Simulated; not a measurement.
# Stack of 1T-MgBr2 under alpha-Ga2Se3 ferroelectric layer, shifted by two thirds of the diagonal in a perpendicular field

Wanted: the out-of-plane response of the stack of 1T-MgBr2 under alpha-Ga2Se3 ferroelectric layer, shifted by two thirds of the diagonal. A positive field points along +c.

Calculated with an electronic-structure code; plane-wave DFT, PBE-D3(BJ), built-in PAW.

This is a report of a sequence of runs, with most program output left out.

### Step 1. Set-up

The cell holds 8 atoms: 2 Br, 1 Mg, 3 Se and 2 Ga. Its edges and angles: a = 3.860 Å, b = 3.860 Å, c = 55.396 Å, α = 90.0°, β = 90.0°, γ = 120.0°. Regions: layer 1: 1T-MgBr2, 3 atoms (2 Br and 1 Mg); layer 2: alpha-Ga2Se3 ferroelectric layer, 5 atoms (3 Se and 2 Ga). Vacuum lies along c.

### Step 2. Relaxing the slab

The starting cell is a guess, so the in-plane lattice and the atoms are relaxed first, with the slab cut off from its images along the normal.

Input file input.yaml:

```yaml
crystal:
  lattice:
    - [3.86, 0.0, 0.0]
    - [-1.93, 3.3428580586, 0.0]
    - [0.0, 0.0, 55.3963608056]
  atoms:
    - { symbol: Br, position: [0.6666666667, 0.3333333333, 0.3899173102] }
    - { symbol: Mg, position: [0.0, 0.0, 0.4122672653] }
    - { symbol: Br, position: [0.3333333333, 0.6666666667, 0.4346172205] }
    - { symbol: Se, position: [0.6666666667, 0.3333333333, 0.4914801616] }
    - { symbol: Ga, position: [0.0, 0.0, 0.5138555671] }
    - { symbol: Se, position: [0.0, 0.0, 0.5575407472] }
    - { symbol: Ga, position: [0.3333333333, 0.6666666667, 0.5875180306] }
    - { symbol: Se, position: [0.6666666667, 0.3333333333, 0.6100826898] }
  periodic: [true, true, false]
kpoints:
  mp_grid: { grid: [12, 12, 1] }
hamiltonian:
  xc: pbe
  dispersion: d3bj
scf:
  occupations: { method: fermi_dirac, width: 0.05 }
  convergence: { dr2_threshold: 1.0e-09 }
relax:
  f_tol: 0.004
  max_steps: 90
  cell: {}
output:
  write_potential: true
  write_density: true
  volumetric_format: npy
```

Command:

```
> dft run input.yaml --threads 4 --pin off --max-ram 6144MiB --backend cpu --events-out ev --progress --plain --runs-dir out
```

Wall time 7.1 min (4 threads of Intel Xeon at 2.50GHz (Skylake/Cascade Lake), shared host); peak memory 1.6 GiB; 26 min of CPU time.

Relaxation path:

| step | energy less that of the first step (eV) | largest force component (eV/Å) | volume (Å³) |
| --- | --- | --- | --- |
| 1 | 0.0000 | 1.8941 | 714.80 |
| 2 | -0.5119 | 0.4332 | 711.57 |
| 3 | -0.5861 | 0.3499 | 701.10 |
| 4 | -0.5966 | 0.1603 | 689.92 |
| 5 | -0.5835 | 0.4565 | 690.98 |
| 6 | -0.6000 | 0.0170 | 692.93 |
| 7 | -0.5999 | 0.0531 | 691.86 |
| 8 | -0.6001 | 0.0032 | 692.57 |
| 9 | -0.6001 | 0.0033 | 692.51 |
| 10* | -0.5993 | 0.0033 | 692.51 |

Relaxation steps marked * repeat the geometry before them on a plane-wave basis chosen anew for their cell, so energy and pressure can jump there. Relaxation steps 5, 7 were tried and not accepted.

The run keeps the 6 symmetry operations that it works with, so distortions that break them were not tested.

| cell as run | before | after | change |
| --- | --- | --- | --- |
| a (Å) | 3.860 | 3.799 | -1.6 % |
| b (Å) | 3.860 | 3.799 | -1.6 % |

The atoms that moved most (Å, along periodic axes as changes of fractional coordinates times the final cell, across vacuum about the mean position):

| atom | dx | dy | dz | length |
| --- | --- | --- | --- | --- |
| Br1 | 0.000 | 0.000 | -0.417 | 0.417 |
| Se4 | 0.000 | 0.000 | 0.229 | 0.229 |
| Br3 | 0.000 | 0.000 | 0.150 | 0.150 |
| Ga5 | 0.000 | 0.000 | 0.136 | 0.136 |
| Mg2 | 0.000 | 0.000 | -0.131 | 0.131 |
| Se6 | 0.000 | 0.000 | 0.058 | 0.058 |
| Ga7 | 0.000 | 0.000 | -0.014 | 0.014 |
| Se8 | 0.000 | 0.000 | -0.013 | 0.013 |

The relaxed structure:

```cif
data_structure
_symmetry_space_group_name_H-M 'P 1'
_symmetry_Int_Tables_number 1
_cell_length_a 3.7993
_cell_length_b 3.7993
_cell_length_c 55.3964
_cell_angle_alpha 90.000
_cell_angle_beta 90.000
_cell_angle_gamma 120.000
_cell_volume 692.51
loop_
_atom_site_label
_atom_site_type_symbol
_atom_site_fract_x
_atom_site_fract_y
_atom_site_fract_z
_atom_site_occupancy
Br1 Br 0.66667 0.33333 0.38239 1
Mg2 Mg 0.00000 0.00000 0.40991 1
Br3 Br 0.33333 0.66667 0.43733 1
Se4 Se 0.66667 0.33333 0.49562 1
Ga5 Ga 0.00000 0.00000 0.51632 1
Se6 Se 0.00000 0.00000 0.55859 1
Ga7 Ga 0.33333 0.66667 0.58727 1
Se8 Se 0.66667 0.33333 0.60986 1
```

The lattice constant a goes from 3.860 to 3.799 Å.

### Step 3. Single point, field 0, start network

A sawtooth potential applies the field, turning back in the middle of the vacuum. With the dipole correction the typed value is the field outside the slab. The induced dipole is small, so the SCF threshold is tight.

The cell differs from the one that the last finished run ended in (c 55.396 → 30.601 Å).

Input file input.yaml:

```yaml
crystal:
  lattice:
    - [3.7993394433, 0.0, 0.0]
    - [-1.8996697216, 3.2903244755, 0.0]
    - [0.0, 0.0, 30.6007909594]
  atoms:
    - { symbol: Br, position: [0.6666666667, 0.3333333333, 0.2941100448] }
    - { symbol: Mg, position: [0.0, 0.0, 0.3439238617] }
    - { symbol: Br, position: [0.3333333333, 0.6666666667, 0.3935660867] }
    - { symbol: Se, position: [0.6666666667, 0.3333333333, 0.4990815475] }
    - { symbol: Ga, position: [0.0, 0.0, 0.5365556168] }
    - { symbol: Se, position: [0.0, 0.0, 0.61308692] }
    - { symbol: Ga, position: [0.3333333333, 0.6666666667, 0.6650058775] }
    - { symbol: Se, position: [0.6666666667, 0.3333333333, 0.7058899552] }
kpoints:
  mp_grid: { grid: [12, 12, 1] }
  band_path:
    path: [[0, 0, 0], [0.5, 0, 0], [0.33333333, 0.33333333, 0], [0, 0, 0]]
    npoints: 16
hamiltonian:
  xc: pbe
  dispersion: d3bj
scf:
  occupations: { method: fermi_dirac, width: 0.02585 }
  convergence: { dr2_threshold: 1.0e-10 }
efield:
  axis: 3
  dipole_correction: true
  ramp_position: 0.97
  ramp_width: 0.06
  amplitude: 0
output:
  dos: { projected: true, e_range: [-6, 5] }
  write_potential: true
  write_density: true
  volumetric_format: npy
  elf: true
```

Wall time 49 s (4 threads); peak memory 1.3 GiB.

This step gave:

```yaml
gap_on_the_k_mesh: 1.047 eV
dipole_along_the_normal: -0.08592 e·Å
gap_along_the_path: 1.045 eV
smallest_direct_gap_along_the_path: 1.256 eV
step_between_the_vacuum_levels: 1.244 eV
ionisation_energy_upper_face: 6.018 eV
electron_affinity_upper_face: 4.973 eV
ionisation_energy_lower_face: 4.774 eV
gap_the_smaller_of_path_and_mesh: 1.045 eV
```

Running mean over a fixed 2.7 Å (it still follows the layers) of the planar mean; the ramp of the sawtooth is left out. Electron's electrostatic potential energy less the Fermi level against z:

| z (Å) | electron's electrostatic potential energy less the Fermi level (eV) |
| --- | --- |
| 3.5 | 4.23 |
| 4.0 | 4.23 |
| 4.5 | 4.23 |
| 5.0 | 4.23 |
| 5.5 | 4.22 |
| 6.0 | 4.20 |
| 6.5 | 4.10 |
| 7.0 | 3.56 |
| 7.5 | 1.63 |
| 8.0 | -1.01 |
| 8.5 | -2.89 |
| 9.0 | -4.63 |
| 9.5 | -6.63 |
| 10.0 | -6.92 |
| 10.5 | -6.55 |
| 11.0 | -6.90 |
| 11.5 | -6.78 |
| 12.0 | -4.87 |
| 12.5 | -3.11 |
| 13.0 | -1.58 |
| 13.5 | 0.0680 |
| 14.0 | 0.624 |
| 14.5 | -0.688 |
| 15.0 | -2.58 |
| 15.5 | -4.07 |
| 16.0 | -4.44 |
| 16.5 | -3.55 |
| 17.0 | -2.69 |
| 17.5 | -1.75 |
| 18.0 | -1.21 |
| 18.5 | -1.24 |
| 19.0 | -2.16 |
| 19.5 | -3.19 |
| 20.0 | -3.79 |
| 20.5 | -3.91 |
| 21.0 | -3.58 |
| 21.5 | -2.39 |
| 22.0 | -0.639 |
| 22.5 | 1.35 |
| 23.0 | 3.06 |
| 23.5 | 4.46 |
| 24.0 | 5.23 |
| 24.5 | 5.42 |
| 25.0 | 5.46 |
| 25.5 | 5.47 |
| 26.0 | 5.47 |
| 26.5 | 5.47 |
| 27.0 | 5.47 |

The density of states has structure finer than the step of the table below, so its rows give means over 0.25 eV, whole bins alone (the curve runs from -6 to 2.49 eV). Peaks (eV: height): -5.920: 12.6, -4.730: 24.9, -4.480: 10.8, -3.900: 11.1, -3.740: 12.2, -2.990: 11.9, -1.620: 10.9.

Density of states against energy, zero at the Fermi level of the run, which the smearing sets inside the gap; means over each step:

energy (eV), density of states (states/eV a cell) and a bar:
```
    -5.75        3.5 ###########
    -5.50        2.5 ########
    -5.25        1.8 ######
    -5.00        2.6 ########
    -4.75        8.5 ##########################
    -4.50        7.3 #######################
    -4.25        6.2 ###################
    -4.00        7.7 ########################
    -3.75        9.7 ##############################
    -3.50        9.0 ############################
    -3.25        6.3 ####################
    -3.00        4.9 ###############
    -2.75        4.4 ##############
    -2.50        3.4 ###########
    -2.25        2.9 #########
    -2.00        2.5 ########
    -1.75        3.9 ############
    -1.50        3.1 ##########
    -1.25        2.4 #######
    -1.00        4.0 ############
    -0.75        2.4 #######
    -0.50        0.4 #
    -0.25        0.0 
     0.00        0.0 
     0.25        0.0 
     0.50        0.0 
     0.75        0.8 ###
     1.00        1.4 ####
     1.25        2.6 ########
     1.50        4.8 ###############
     1.75        2.0 ######
     2.00        2.4 #######
     2.25        2.5 ########
```

Projected DOS per atom over height of the atomic layer and energy from the Fermi level. Layers: Br Mg Br Se Ga Se Ga Se from below.

Ten even steps from '_' (0.00 states/eV) to '@' (3.24 states/eV), each cell a mean:
```
________..__..__
______..::....__
______::--..::::
______....__....
________________
________________
________________
________________
__________==__--
__________==__==
__________::__**
______..__::__--
______::__::..::
______==__::..::
::__::++......::
@@__@@--....__..
%%__##::..::....
++__++::....__..
++__==--..--....
::__::..________
::__::__________
++__++__________
```
Columns: height of the atomic layer (Å) from 9 to 21.6 (not evenly spaced); rows upwards: energy from the Fermi level (eV) from -5.96 to 2.41.

Electronic bands along the path, in eV, zero at the Fermi level of the run, which the smearing sets inside the gap:

| point | band 46 | band 47 | band 48 | band 49 | band 50 | band 51 | band 52 | band 53 |
| --- | --- | --- | --- | --- | --- | --- | --- | --- |
| Γ | -0.89 | -0.89 | -0.76 | -0.76 | 0.50 | 1.47 | 2.01 | 3.03 |
| halfway | -2.22 | -2.04 | -1.60 | -0.62 | 1.29 | 1.92 | 2.95 | 3.12 |
| M | -2.85 | -2.66 | -1.59 | -0.84 | 0.63 | 1.02 | 2.21 | 2.46 |
| halfway | -3.10 | -2.94 | -2.01 | -1.11 | 1.31 | 1.70 | 2.92 | 3.13 |
| K | -3.36 | -2.99 | -2.58 | -1.07 | 1.43 | 1.91 | 3.33 | 3.58 |
| halfway | -2.95 | -1.82 | -1.49 | -1.20 | 1.70 | 2.38 | 3.36 | 3.42 |
| Γ | -0.89 | -0.89 | -0.76 | -0.76 | 0.50 | 1.47 | 2.01 | 3.03 |

Valence density in the ca plane at fractional y = 1.000, with atoms of Mg and Ga and Se within 0.2 Å of it. It is the smooth field of the valence electrons, not physical close to the nuclei.

Ten steps, logarithmic in the rise over the least value, from '0' (0 e/Å³) to '9' (33 e/Å³), each cell a mean:
```
00000000000000000000001587200000000000158732
00000000000000000000000132000000000000123311
00000000000000000000000000000000000001111100
00000000000000000001111000011100000011110000
00000000000000000001111000011110000011110000
00000000000000000001111000011110000011110000
00000000000000000000110000011100000001111000
00000000000000000000000011000000000000112211
00000000000000000000000365100000000000136521
00000000000000000000001698300000000000269942
```
Columns run along c (16.0 Å, from fractional 0.06 to 0.58 of the cell), rows up along a (3.8 Å). Atoms in or near the plane, at fractional coordinates: Mg at (0.34, 0.00), Ga at (0.54, 0.00).

Electrostatic potential energy in the ca plane at fractional y = 1.000, with atoms of Mg and Ga and Se within 0.2 Å of it. With pseudopotentials it is smooth inside the atoms' cores, unlike the true potential.

Ten even steps from '0' (-23 eV) to '9' (6 eV), each cell a mean:
```
99999999987500005789999999851000262254158999
99999999998641146889999999874102575211378999
99999999988876677889999999877656888766788888
99999999888888888888999998777888999999887777
99999999877888888778899998767889999999887777
99999999877888888778999998777889999999887777
99999999888877778888999998877777899888888888
99999999998754457889999999875324787423588899
99999999998610016889999999862000363133168999
99999999987400004789999999850000151365148999
```
Columns run along c (16.0 Å, from fractional 0.18 to 0.71 of the cell; values clipped at the 3rd and 97th percentile), rows up along a (3.8 Å). Atoms in or near the plane, at fractional coordinates: Mg at (0.34, 0.00), Ga at (0.54, 0.00), Se at (0.61, 0.00).

ELF in the ca plane at fractional y = 1.000, with atoms of Mg and Ga and Se within 0.2 Å of it. It is the smooth field of the valence electrons, not physical close to the nuclei.

Ten even steps from '0' (0.00) to '9' (0.82), each cell a mean:
```
00000000000034430000000000122001378645873000
00000001233112211332100001333222378999972111
00000124677620026776310024665432346899842245
00001257899851158998620157777642113455422468
00001368999851158999720168887641000111222479
00001368999851158999720168887641001233222468
00000246788741147887510146776532235788632356
00000012455310113553200013454323368999962123
00000000011024420110000001222112378877973000
00000000000043340000000000122010378523873000
```
Columns run along c (16.0 Å, from fractional 0.18 to 0.71 of the cell), rows up along a (3.8 Å). Atoms in or near the plane, at fractional coordinates: Mg at (0.34, 0.00), Ga at (0.54, 0.00), Se at (0.61, 0.00).

The gap is 1.05 eV, with the valence edge 6.02 eV and the conduction edge 4.97 eV under the upper vacuum level.

### Step 4. Single point, field 0.1 V/Å

input.yaml, as its differences from that of step 3:

```diff
@@ -28,7 +28,6 @@
   dipole_correction: true
-  ramp_position: 0.97
-  ramp_width: 0.06
-  amplitude: 0
+  ramp_position: 0.9641
+  ramp_width: 0.0719
+  amplitude: 0.1
 output:
-  dos: { projected: true, e_range: [-6, 5] }
   write_potential: true
@@ -36,2 +35 @@
   volumetric_format: npy
-  elf: true
```

It took 56 s on 4 threads; peak memory 1.2 GiB; 3.5 min of CPU time.

The dipole is 9.4e-4 e·Å, 0.0869 e·Å from its value without field, and the gap 1.015 eV.

### Step 5. Atoms held, field -0.1 V/Å

input.yaml, as its differences from that of step 4:

```diff
@@ -30,3 +30,3 @@
   ramp_width: 0.0719
-  amplitude: 0.1
+  amplitude: -0.1
 output:
```

Wall time 59 s (4 threads); peak memory 1.2 GiB; 3.6 min of CPU time.

The dipole is -0.173 e·Å, -0.0869 e·Å from its value without field, and the gap 1.074 eV.

### Step 6. Response, atoms held

This step: plane-wave DFT, PBE-D3(BJ), built-in PAW; response to a field along the normal, atoms held.

The dipoles give the slope, and the difference of two potentials shows where the field is screened.

This step gave:

```yaml
equivalent_conductor_thickness_p_eps_0ae: 12.57 Å
distance_between_the_outer_atoms: 12.60 Å
```

Table of dipole of the cell by applied field:

| applied field (V/Å) | dipole of the cell (e·Å) |
| --- | --- |
| -0.1000 | -0.173 |
| 0.0000 | -0.0859 |
| 0.1000 | 9.4e-4 |

Local field over the applied field, running mean. From the potentials at -0.1 and 0.1 V/Å; running mean over 2.8 Å. Table of local field over applied field by z:

| z (Å) | local field over applied field |
| --- | --- |
| 5 | 0.997 |
| 6 | 0.971 |
| 7 | 0.816 |
| 8 | 0.517 |
| 9 | 0.281 |
| 10 | 0.222 |
| 11 | 0.221 |
| 12 | 0.260 |
| 13 | 0.367 |
| 14 | 0.377 |
| 15 | 0.222 |
| 16 | 0.104 |
| 17 | 0.0899 |
| 18 | 0.0706 |
| 19 | 0.0531 |
| 20 | 0.0443 |
| 21 | 0.0948 |
| 22 | 0.274 |
| 23 | 0.595 |
| 24 | 0.875 |
| 25 | 0.981 |
| 26 | 0.998 |

The induced electron density oscillates, so the rows of the table below give means over windows of 1 Å about each position, cut where the curve ends. Its maxima inside the range that stand out by 2 % of the span (Å: e/Å³ per V/Å): 8.1: 0.00367, 11.1: 0.00228, 14.3: 0.00291, 17.4: 9.9e-4, 18.6: 8.8e-4, 20.5: 0.00105. Its minima: 9.9: -0.00231, 12.9: -0.00294, 16.4: -0.00143, 18.1: 1.2e-4, 19.6: -0.00160, 22.7: -0.00356.

Electrons, planar mean, per unit field. The induced electron density by z; means over each step:

| z (Å) | induced electron density (e/Å³ per V/Å) |
| --- | --- |
| 5 | 1.1e-5 |
| 6 | 1.2e-4 |
| 7 | 0.00104 |
| 8 | 0.00309 |
| 9 | 6.8e-4 |
| 10 | -0.00152 |
| 11 | 0.00148 |
| 12 | -5.3e-4 |
| 13 | -0.00222 |
| 14 | 0.00169 |
| 15 | 0.00150 |
| 16 | -4.3e-4 |
| 17 | 1.8e-5 |
| 18 | 4.5e-4 |
| 19 | -1.4e-4 |
| 20 | -7.4e-5 |
| 21 | 5.2e-5 |
| 22 | -0.00177 |
| 23 | -0.00271 |
| 24 | -6.4e-4 |
| 25 | -8.4e-5 |
| 26 | -9.4e-6 |

The smaller of the gaps on the path and on the k-mesh, counted as 0 under 0.03 eV. Table of gap by applied field:

| applied field (V/Å) | gap (eV) |
| --- | --- |
| -0.1000 | 1.07 |
| 0.0000 | 1.05 |
| 0.1000 | 1.01 |

By hand: between -0.1 and 0.1 V/Å the dipole changes by 0.1737 e·Å, a slope of 0.8685 e·Å²/V. A perfect conductor of thickness t has p = ε₀AEt, so t = 180.95 × 0.8685 / 12.501 = 12.57 Å (e/ε₀ = 180.95 V·Å, A in Å²).

The induced dipole is that of a conductor 12.57 Å thick.

### Step 7. Outcome

```
gap without field                          : 1.05 eV
ionisation energy, upper face              : 6.02 eV
electron affinity, upper face              : 4.97 eV
step between the vacuum levels             : 1.24 eV
equivalent conductor thickness, atoms held : 12.6 Å
```

In words: The induced dipole equals that of a perfect conductor 12.57 Å thick, while the outer atoms lie 12.60 Å apart; an out-of-plane ε follows only once a thickness t is chosen, by 1 − 1/ε = 12.57 Å / t. The two faces differ: the vacuum level above lies 1.24 eV higher than the one below. The gap goes from 1.05 eV to 1.07 eV at -0.1 V/Å. Semilocal functionals give gaps that are too small, and excitons are not included. Spin-orbit coupling is left out.

[Logs are printed without paths, hosts, clocks, repeated set-up lines and the standing remarks that a program may print on its own settings, such as how far it seeks lower states.]

[Hosts, paths, dates, database ids (printed as entryN), source tags and the programs' standing remarks are cut or masked in the printed files.]

[Maps of the electrostatic potential energy from the program leave out the sawtooth potential of an applied field or a dipole correction, so their vacuum need not be flat; planar profiles and work functions include it.]
